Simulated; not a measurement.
## Bands, cutoff and cost in G0W0 for Te2Pt (1T monolayer)

Wanted: a G0W0 gap for Te2Pt (1T monolayer) that is converged in bands and cutoff, or an estimate of the limit.

Calculated with an electronic-structure code; G0W0 on PBEsol, plane waves, PAW; PAW set soft_1.

### 1. Set-up

The cell holds 3 atoms: 1 Pt and 2 Te. Cell: a = 3.930 Å, b = 3.930 Å, c = 28.800 Å, α = 90.0°, β = 90.0°, γ = 120.0°. Vacuum lies along c.

The structure was relaxed with PBEsol-D3(BJ). The runs that relaxed it are not among those shown. Spin-orbit coupling is left out unless a step names it. The Coulomb interaction is cut off across the vacuum.

### 2. 188 empty bands, screening to 36 eV

Now the one-shot GW correction: screening in the RPA, then the self-energy of the levels asked for. This step takes PAW set soft_1 files.

input.yaml reads:

```yaml
crystal:
  lattice:
    - [3.9298298494, 0.0, 0.0]
    - [-1.9649149247, 3.4033324822, 0.0]
    - [0.0, 0.0, 28.8]
  atoms:
    - { symbol: Pt, position: [0.0, 0.0, 0.5] }
    - { symbol: Te, position: [0.3333333333, 0.6666666667, 0.5483629656] }
    - { symbol: Te, position: [0.6666666667, 0.3333333333, 0.4516370344] }
  periodic: [true, true, false]
kpoints:
  mp_grid: { grid: [6, 6, 1] }
hamiltonian:
  xc: pbesol
  pseudopotentials: { kind: paw, paw: { folder: soft_1 }, xc_functional: pbe }
scf:
  occupations: { method: fixed }
gw:
  n_empty_bands: 188
  ecut_chi: 36
  qp_bands: [v2, c2]
  qp_kpoints: band_edges
  screening: { model: contour_deformation }
```

Run with:

```
> dft run input.yaml --threads 4 --pin off --max-ram 17510MiB --backend cpu --events-out ev --progress --plain --runs-dir out
```

Numbers of over 12 decimals in the logs are rounded to 6 here.

Output:

```text
Engine: dft, aarch64-unknown-linux-gnu
Pseudopotentials: kind: paw
Pseudopotential: Pt, paw, valence charge 18, recommended cutoff 420 eV (normal), soft_1/Pt.paw
Pseudopotential: Te, paw, valence charge 16, recommended cutoff 420 eV (normal), soft_1/Te.paw
Functional definition: PBEsol
  exchange = pbesol_x
  correlation = pbesol_c
Crystal: 3 atoms, lattice volume = 385.186 Å³
Basis set: ecut = 420 eV, 7609 PW (Γ)
Bands: 30, of which v1, the nominal top of the filled ones, is band 25 counted from 1 (24 counted from 0)
Symmetry: 12 space group operations
Space group: P-3m1 (ITA 164), of the structure as read, at distance tolerance 7.3e-5 Å
k-points: 7 of 36
Non-local potential: Pt, projectors of the file, l = 0: 3, l = 1: 2, l = 2: 2, l = 3: 1
Non-local potential: Te, projectors of the file, l = 0: 2, l = 1: 2, l = 2: 2, l = 3: 1
PAW form: soft (Blöchl's): semilocal exchange-correlation on the pseudo side does not see the compensation charge
PAW frozen core: Pt, regenerated for the run's functional, and the local potential with it (the file was generated under x = pbe(κ = 0.804, μ = 0.219515), c = pbe(β = 0.066725))
PAW frozen core: Te, regenerated for the run's functional, and the local potential with it (the file was generated under x = pbe(κ = 0.804, μ = 0.219515), c = pbe(β = 0.066725))
PAW one-centre angular grid: Pt, 590 points (default); XC on 64 Gauss nodes
PAW one-centre angular grid: Te, 590 points (default); XC on 64 Gauss nodes
Initial density: superposition of atomic densities (neutral atoms: chi_scale 0, normalization atom)
Initial wavefunctions: pseudopotential atomic-orbital guess
Functional: x = pbesol(κ = 0.804, μ = 0.123457), c = pbesol(β = 0.046)
SCF iter   1: F=—  HF=-26190.065779 eV  |F-HF|=—  |Δ(HF+E_count)|=         —  Δρ=2.66e-2  dr2=2.52e0  ethr=3.10e-3  ⟨swp⟩=6.9  Hψ=1012  notcnv=0  defer=19
preconditioner: auto → Resta (q_TF=auto, 1.941 Å⁻¹)  ε∞=2.1  [insulator: Δε(μ)=1.273 eV  Ē_g=8.588 eV  n_scr=46 (ndim 8)  ℏωp=8.9 eV  f_vac=0.760  ε∞_Penn≈2.1  vacuum switching on, ρ_ref=5.3e-3 e/Å³]
SCF iter   2: F=—  HF=-26189.825590 eV  |F-HF|=—  |Δ(HF+E_count)|=   2.40e-1  Δρ=1.39e-2  dr2=1.64e0  ethr=3.10e-3  ⟨swp⟩=4.1  Hψ=546  notcnv=0  defer=21
SCF iter   3: F=—  HF=-26189.532468 eV  |F-HF|=—  |Δ(HF+E_count)|=   2.93e-1  Δρ=6.95e-3  dr2=9.34e-2  ethr=3.10e-3  ⟨swp⟩=3.1  Hψ=368  notcnv=0  defer=20
SCF iter   4: F=—  HF=-26189.513278 eV  |F-HF|=—  |Δ(HF+E_count)|=   1.92e-2  Δρ=1.25e-3  dr2=3.79e-3  ethr=1.87e-4  ⟨swp⟩=3.3  Hψ=377  notcnv=0  defer=21
SCF iter   5: F=—  HF=-26189.513278 eV  |F-HF|=—  |Δ(HF+E_count)|=   6.27e-7  Δρ=2.56e-4  dr2=1.66e-4  ethr=7.58e-6  ⟨swp⟩=4.0  Hψ=502  notcnv=0  defer=21
SCF iter   6: F=—  HF=-26189.513331 eV  |F-HF|=—  |Δ(HF+E_count)|=   5.29e-5  Δρ=5.38e-5  dr2=1.51e-5  ethr=3.33e-7  ⟨swp⟩=3.9  Hψ=549  notcnv=0  defer=21
SCF iter   7: F=—  HF=-26189.513332 eV  |F-HF|=—  |Δ(HF+E_count)|=   1.59e-6  Δρ=1.26e-5  dr2=7.04e-7  ethr=3.03e-8  ⟨swp⟩=3.3  Hψ=451  notcnv=0  defer=21
SCF iter   8: F=-26189.513333 eV  HF=-26189.513333 eV  |F-HF|=1.97e-9  |Δ(HF+E_count)|=   1.04e-6  Δρ=3.04e-6  dr2=3.46e-8  ethr=2.00e-10  ⟨swp⟩=21.4  Hψ=1454  notcnv=0
SCF 1 converged in 8 iterations: F = -26189.513333 eV  dr2 = 3.46e-8
  greatest PAW one-centre occupation: 1.000 electrons in one spin orbital (limit 2), on the Pt atom at site 0 (counted from 0), in its partial waves of l = 0
NSCF: frozen V_eff on 7 k-points
G₀W₀ screening: q 1/7
[... further progress lines ...]
SCF converged after 8 iterations
Free energy (F): -26189.513333 eV
Harris-Foulkes:  -26189.513333 eV  (|F-HF|=1.97e-9)
Internal energy: -26189.513333 eV  (E = F + TS)
E sigma→0 (E₀):  -26189.513333 eV
Fermi energy:    -4.685577 eV
--- Per-component energies (eV) ---
  E_band       = -1599.697262
  E_kinetic    = 943.785386
  E_local      = -103123.508184  (includes V_loc(G=0)·N_el)
  E_nonlocal   = 343.057179
  E_hartree    = 50913.048820
  E_xc         = -474.812582
  E_vxc        = -475.674413  (∫ρ·V_xc dr)
  E_paw        = -18533.506004  (= ΣΔE_a)
  E_vpaw       = -1113.467589  (= ΣTr[D̂ρ^β])
  E_aug_tail   = 0.001266  (compensation charges beyond the density's cutoff)
  E_ewald      = 43741.384133
  E_core_change = 1.036654  (= ΣΔE_core)
  E_smearing   = -0.000000  (= −TS)
  E_closure    = 0.000000  (closes the sum)
  Σ components = -26189.513333   (vs F -26189.513333, Δ=0.00e0)
--- Band table (eV; the first three rows and the last of 7) ---
  k-point 0: bands = [... 21 lower, -6.8088, -5.5428, -4.6856, -4.6856, -2.2400, -2.2400, -0.8389 (-0.8399°), -0.7196, ... 1 higher]
  k-point 1: bands = [... 21 lower, -7.3014, -5.5246, -5.1350, -4.9986, -3.7462, -2.5883, -0.2394, -0.1245, ... 1 higher]
  k-point 2: bands = [... 21 lower, -7.7488, -6.8125, -6.0337, -5.8301, -3.5047, -2.6527, -1.3511, 0.5205, ... 1 higher]
  k-point 6: bands = [... 21 lower, -8.0418, -7.4836, -6.4958, -6.4958, -3.7171, -3.7171, -0.3515, 1.8438, ... 1 higher]
  ° read free of the cell's end (the report's vacuum.weakly_bound_levels)
--- G₀W₀: contour deformation, 7 samples at zero and on the imaginary axis and 1 off it, 36 q-points, 188 empty bands' worth ---
  eigenvalues of the whole cell's RPA ε∞ on this k-mesh (on a slab, of 1 + 4πα/V) = 1.1836, 6.8374, 6.8374; static W/v taken at q = 0 is 0.358066
  gw.qp_kpoints: band_edges: 6 of 7 stored k-points solved, in 1 pass; an edge of the gap read off the rows below is read off those points alone
    valence top: of the k-points left out ik 3 came nearest to being solved in a further pass, in band 25 (counted from 1, as in the quasiparticle table): it holds the edge there only if its correction is more favourable than any solved in that band by at least 1.871 eV; those differ by 0.184 eV
    conduction bottom: of the k-points left out ik 3 came nearest to being solved in a further pass, in band 26 (counted from 1, as in the quasiparticle table): it holds the edge there only if its correction is more favourable than any solved in that band by at least 0.748 eV; those differ by 0.146 eV
    ik  band        ε_KS         Σx   Σc(E_QP)       V_xc       Z   E_QP_lin       E_QP  E_QP is
     0    24     -4.6856   -16.2269     1.0549   -15.4257  0.7087    -4.4346    -4.4318  root
     0    25     -4.6856   -16.2269     1.0549   -15.4257  0.7087    -4.4346    -4.4318  root
     0    26     -2.2400   -15.8971    -2.7045   -19.4128  0.6717    -1.3993    -1.4287  root
     0    27     -2.2400   -15.8971    -2.7045   -19.4128  0.6717    -1.3993    -1.4287  root
     1    24     -5.1350   -14.6185     1.2301   -13.4312  0.6976    -5.0922    -5.0921  root
     1    25     -4.9986   -17.7929     1.5145   -16.4974  0.7062    -4.7819    -4.7796  root
     1    26     -3.7462   -14.9323    -2.2564   -17.9099  0.7092    -2.9825    -3.0249  root
     1    27     -2.5883   -14.8384    -2.8095   -18.4271  0.6740    -1.7706    -1.8091  root
     2    24     -6.0337   -18.8862     2.1634   -16.8696  0.6946    -5.8886    -5.8869  root
     2    25     -5.8301   -17.5650     1.8809   -15.7539  0.6784    -5.7608    -5.7604  root
     2    26     -3.5047   -14.6786    -2.3723   -17.7421  0.7009    -2.7738    -2.8136  root
     2    27     -2.6527   -14.7718    -2.8926   -18.4325  0.6675    -1.8515    -1.8846  root
     4    24     -6.1715   -20.2479     2.3349   -18.0510  0.6880    -6.0353    -6.0336  root
     4    25     -5.1381   -16.8515     1.5599   -15.3961  0.6994    -5.0341    -5.0336  root
     4    26     -3.7725   -13.5968    -2.4830   -16.7488  0.7054    -3.0680    -3.1036  root
     4    27     -3.3509   -14.5843    -2.5702   -17.8906  0.6984    -2.5646    -2.6148  root
     5    24     -6.7076   -19.8481     2.7667   -17.1466  0.6633    -6.6425    -6.6423  root
     5    25     -5.9938   -19.7641     2.3930   -17.4639  0.6824    -5.9005    -5.9009  root
     5    26     -3.7543   -14.0710    -2.4313   -17.1679  0.7030    -3.0534    -3.0887  root
     5    27     -3.0662   -14.6814    -2.9005   -18.3162  0.6778    -2.2858    -2.3318  root
     6    24     -6.4958   -23.5546     3.3544   -20.2974  0.6681    -6.3991    -6.3986  root
     6    25     -6.4958   -23.5546     3.3544   -20.2974  0.6681    -6.3991    -6.3986  root
     6    26     -3.7171   -14.0040    -2.5875   -17.2751  0.7000    -2.9941    -3.0334  root
     6    27     -3.7171   -14.0040    -2.5875   -17.2751  0.7000    -2.9941    -3.0334  root
```

Run time: 41 s. Hardware: 4 threads of Arm Neoverse V1, shared host; peak memory 1.3 GiB; 2.6 min of CPU time.

The column dr2 measures how far the density is from self-consistency, as an energy; F and HF (Harris–Foulkes) agree once it is small.

This step gave:

```
bands summed                                 : 213
plane waves in the screening matrix          : 167
q-points in the mesh                         : 36
G0W0 gap on the mesh                         : 1.328 eV
k of the valence top                         : 0, 0, 0
k of the conduction bottom                   : 0.1667, 0.1667, 0
starting gap on the mesh                     : 0.9130 eV
Z at the valence top                         : 0.7087
Z at the conduction bottom                   : 0.7054
least direct G0W0 gap on the computed points : 1.755 eV
```

The gap on the mesh goes from 0.91 eV to 1.33 eV, a correction of +0.42 eV. Between the two edge states, bare exchange in place of the xc potential would open the gap by 3.95 eV, and correlation takes back 3.54 eV.

### 3. 458 empty bands, screening to 65 eV

Bands and screening cutoff are moved together, since each hides the error of the other.

Edit input.yaml of step 2 so:

```diff
@@ -17,5 +17,6 @@
   occupations: { method: fixed }
+  convergence: { dr2_threshold: 1.0e-10 }
 gw:
-  n_empty_bands: 188
-  ecut_chi: 36
+  n_empty_bands: 458
+  ecut_chi: 65.0
   qp_bands: [v2, c2]
```

Output:

```text
[...]
Crystal: 3 atoms, lattice volume = 385.186 Å³
Basis set: ecut = 420 eV, 7609 PW (Γ)
Bands: 30, of which v1, the nominal top of the filled ones, is band 25 counted from 1 (24 counted from 0)
[... 1 set-up line as in the run before ...]
[...]
k-points: 7 of 36
[...]
SCF iter   1: F=—  HF=-26190.065779 eV  |F-HF|=—  |Δ(HF+E_count)|=         —  Δρ=2.66e-2  dr2=2.52e0  ethr=3.10e-3  ⟨swp⟩=6.9  Hψ=1012  notcnv=0  defer=19
[...]
SCF iter  10: F=-26189.513333 eV  HF=-26189.513333 eV  |F-HF|=1.06e-10  |Δ(HF+E_count)|=  9.79e-10  Δρ=1.10e-7  dr2=3.50e-11  ethr=1.00e-12  ⟨swp⟩=21.7  Hψ=1499  notcnv=0
SCF 1 converged in 10 iterations: F = -26189.513333 eV  dr2 = 3.50e-11
[...]
NSCF: frozen V_eff on 7 k-points
G₀W₀ screening: q 1/7
[... further progress lines ...]
SCF converged after 10 iterations
Free energy (F): -26189.513333 eV
[...]
Internal energy: -26189.513333 eV  (E = F + TS)
E sigma→0 (E₀):  -26189.513333 eV
Fermi energy:    -4.685559 eV
[...]
--- Band table (eV; the first three rows and the last of 7) ---
  k-point 0: bands = [... 21 lower, -6.8088, -5.5427, -4.6856, -4.6856, -2.2400, -2.2400, -0.8389 (-0.8399°), -0.7196, ... 1 higher]
  k-point 1: bands = [... 21 lower, -7.3014, -5.5246, -5.1350, -4.9986, -3.7462, -2.5883, -0.2394, -0.1245, ... 1 higher]
  k-point 2: bands = [... 21 lower, -7.7488, -6.8126, -6.0338, -5.8301, -3.5047, -2.6527, -1.3511, 0.5205, ... 1 higher]
  k-point 6: bands = [... 21 lower, -8.0419, -7.4835, -6.4958, -6.4958, -3.7171, -3.7171, -0.3515, 1.8438, ... 1 higher]
  ° read free of the cell's end (the report's vacuum.weakly_bound_levels)
[...]
0    24     -4.6856   -16.2269     0.7089   -15.4257  0.7034    -4.7782    -4.7778  root
     0    25     -4.6856   -16.2269     0.7089   -15.4257  0.7034    -4.7782    -4.7778  root
     0    26     -2.2400   -15.8971    -2.9935   -19.4128  0.6652    -1.7075    -1.7178  root
     0    27     -2.2400   -15.8971    -2.9935   -19.4128  0.6652    -1.7075    -1.7178  root
     1    24     -5.1350   -14.6184     0.9629   -13.4312  0.6930    -5.3623    -5.3593  root
     1    25     -4.9986   -17.7929     1.1886   -16.4974  0.7014    -5.1060    -5.1054  root
     1    26     -3.7462   -14.9323    -2.4925   -17.9099  0.7050    -3.2459    -3.2611  root
     1    27     -2.5883   -14.8384    -3.0856   -18.4271  0.6670    -2.0735    -2.0852  root
[...]
6    24     -6.4958   -23.5545     3.1209   -20.2973  0.6632    -6.6332    -6.6321  root
     6    25     -6.4958   -23.5545     3.1209   -20.2973  0.6632    -6.6332    -6.6321  root
     6    26     -3.7171   -14.0040    -2.8165   -17.2751  0.6956    -3.2484    -3.2625  root
     6    27     -3.7171   -14.0040    -2.8165   -17.2751  0.6956    -3.2484    -3.2625  root
```

Elapsed: 2.7 min, on 4 threads; peak memory 3.1 GiB.

This step gave:

```yaml
bands_summed: 483
plane_waves_in_the_screening_matrix: 475
q_points_in_the_mesh: 36
g0w0_gap_on_the_mesh: 1.450 eV
k_of_the_valence_top: 0, 0, 0
k_of_the_conduction_bottom: 0.1667, 0.1667, 0
starting_gap_on_the_mesh: 0.9130 eV
z_at_the_valence_top: 0.7034
z_at_the_conduction_bottom: 0.7014
least_direct_g0w0_gap_on_the_computed_points: 1.844 eV
```

Against the run with 6×6×1 mesh, 188 empty bands, screening to 36 eV, PAW set soft_1 files, the gap moves by +0.12 eV.

### 4. Convergence and cost

Times are wall times on 4 threads of Arm Neoverse V1, shared host, good to a factor of about two.

| mesh | files | frequency | bands summed | cutoff (eV) | start (eV) | G0W0 (eV) | time | host memory (GiB) |
| --- | --- | --- | --- | --- | --- | --- | --- | --- |
| 6×6×1 | PAW set soft_1 | contour deformation | 213 | 36 | 0.913 | 1.328 | 41 s | 1.3 |
| 6×6×1 | PAW set soft_1 | contour deformation | 483 | 65 | 0.913 | 1.450 | 2.7 min | 3.1 |

The parts of the quasiparticle energy at the two band edges (eV; QP = start + Σx + Σc − Vxc):

| run | edge | start | Σx | Σc | Vxc | Z | QP |
| --- | --- | --- | --- | --- | --- | --- | --- |
| 213 bands | valence top | -4.69 | -16.23 | 1.05 | -15.43 | 0.71 | -4.43 |
| 213 bands | conduction bottom | -3.77 | -13.60 | -2.48 | -16.75 | 0.71 | -3.10 |
| 483 bands | valence top | -4.69 | -16.23 | 0.71 | -15.43 | 0.70 | -4.78 |
| 483 bands | conduction bottom | -3.77 | -13.60 | -2.71 | -16.75 | 0.70 | -3.33 |

### 5. What came out

| Property | Result |
| --- | --- |
| 213 bands, 36 eV | 1.328 eV |
| 483 bands, 65 eV | 1.450 eV |
| estimated limit in bands and cutoff | 1.55 eV |
| mesh and start | 6×6×1, PBEsol |

A line in one over the bands through the two rungs gives 1.55 eV, +0.10 eV from the top rung; with two points alone it is an unchecked estimate. The rungs stand 0.22 eV (213 bands) and 0.10 eV (483 bands) from it. From 213 to 483 bands the gap moves by +0.12 eV while the time grows 3.9-fold. Σc changes by −0.35 eV at the valence top and −0.22 eV at the conduction bottom, so the levels themselves move more than the gap between them. The 6×6×1 mesh misses a band edge: over a band path and its finer mesh (run apart) the PBEsol gap is 0.61 eV, so the G0W0 gap over the zone may lie about 0.30 eV below its value on the mesh. The mesh in the plane is coarse for a sheet; gap and any exciton binding can still move on denser ones. The runs have no spin polarisation. For a closed low-spin shell that is the natural state; where a d or f shell is open it is a constraint, and the gap is then not the crystal's own. With d states at the gap, one-shot GW leans hard on its start. The many-body steps are scalar-relativistic: spin-orbit coupling is not in them.

[Paths, hosts, dates, memory and timing lines, banners, echoed tables and standing remarks are left out of the program output.]

[Logs are printed without paths, hosts, clocks, repeated set-up lines and the standing remarks that a program may print on its own settings, such as how far it seeks lower states.]

[Runs of the session that timed out or met a known fault of the program may be left out.]

[Cells called generated may have been cut or substituted from an entry of the Crystallography Open Database or the Materials Project.]

[Hosts, paths, dates, database ids (printed as entryN), source tags and the programs' standing remarks are cut or masked in the printed files.]
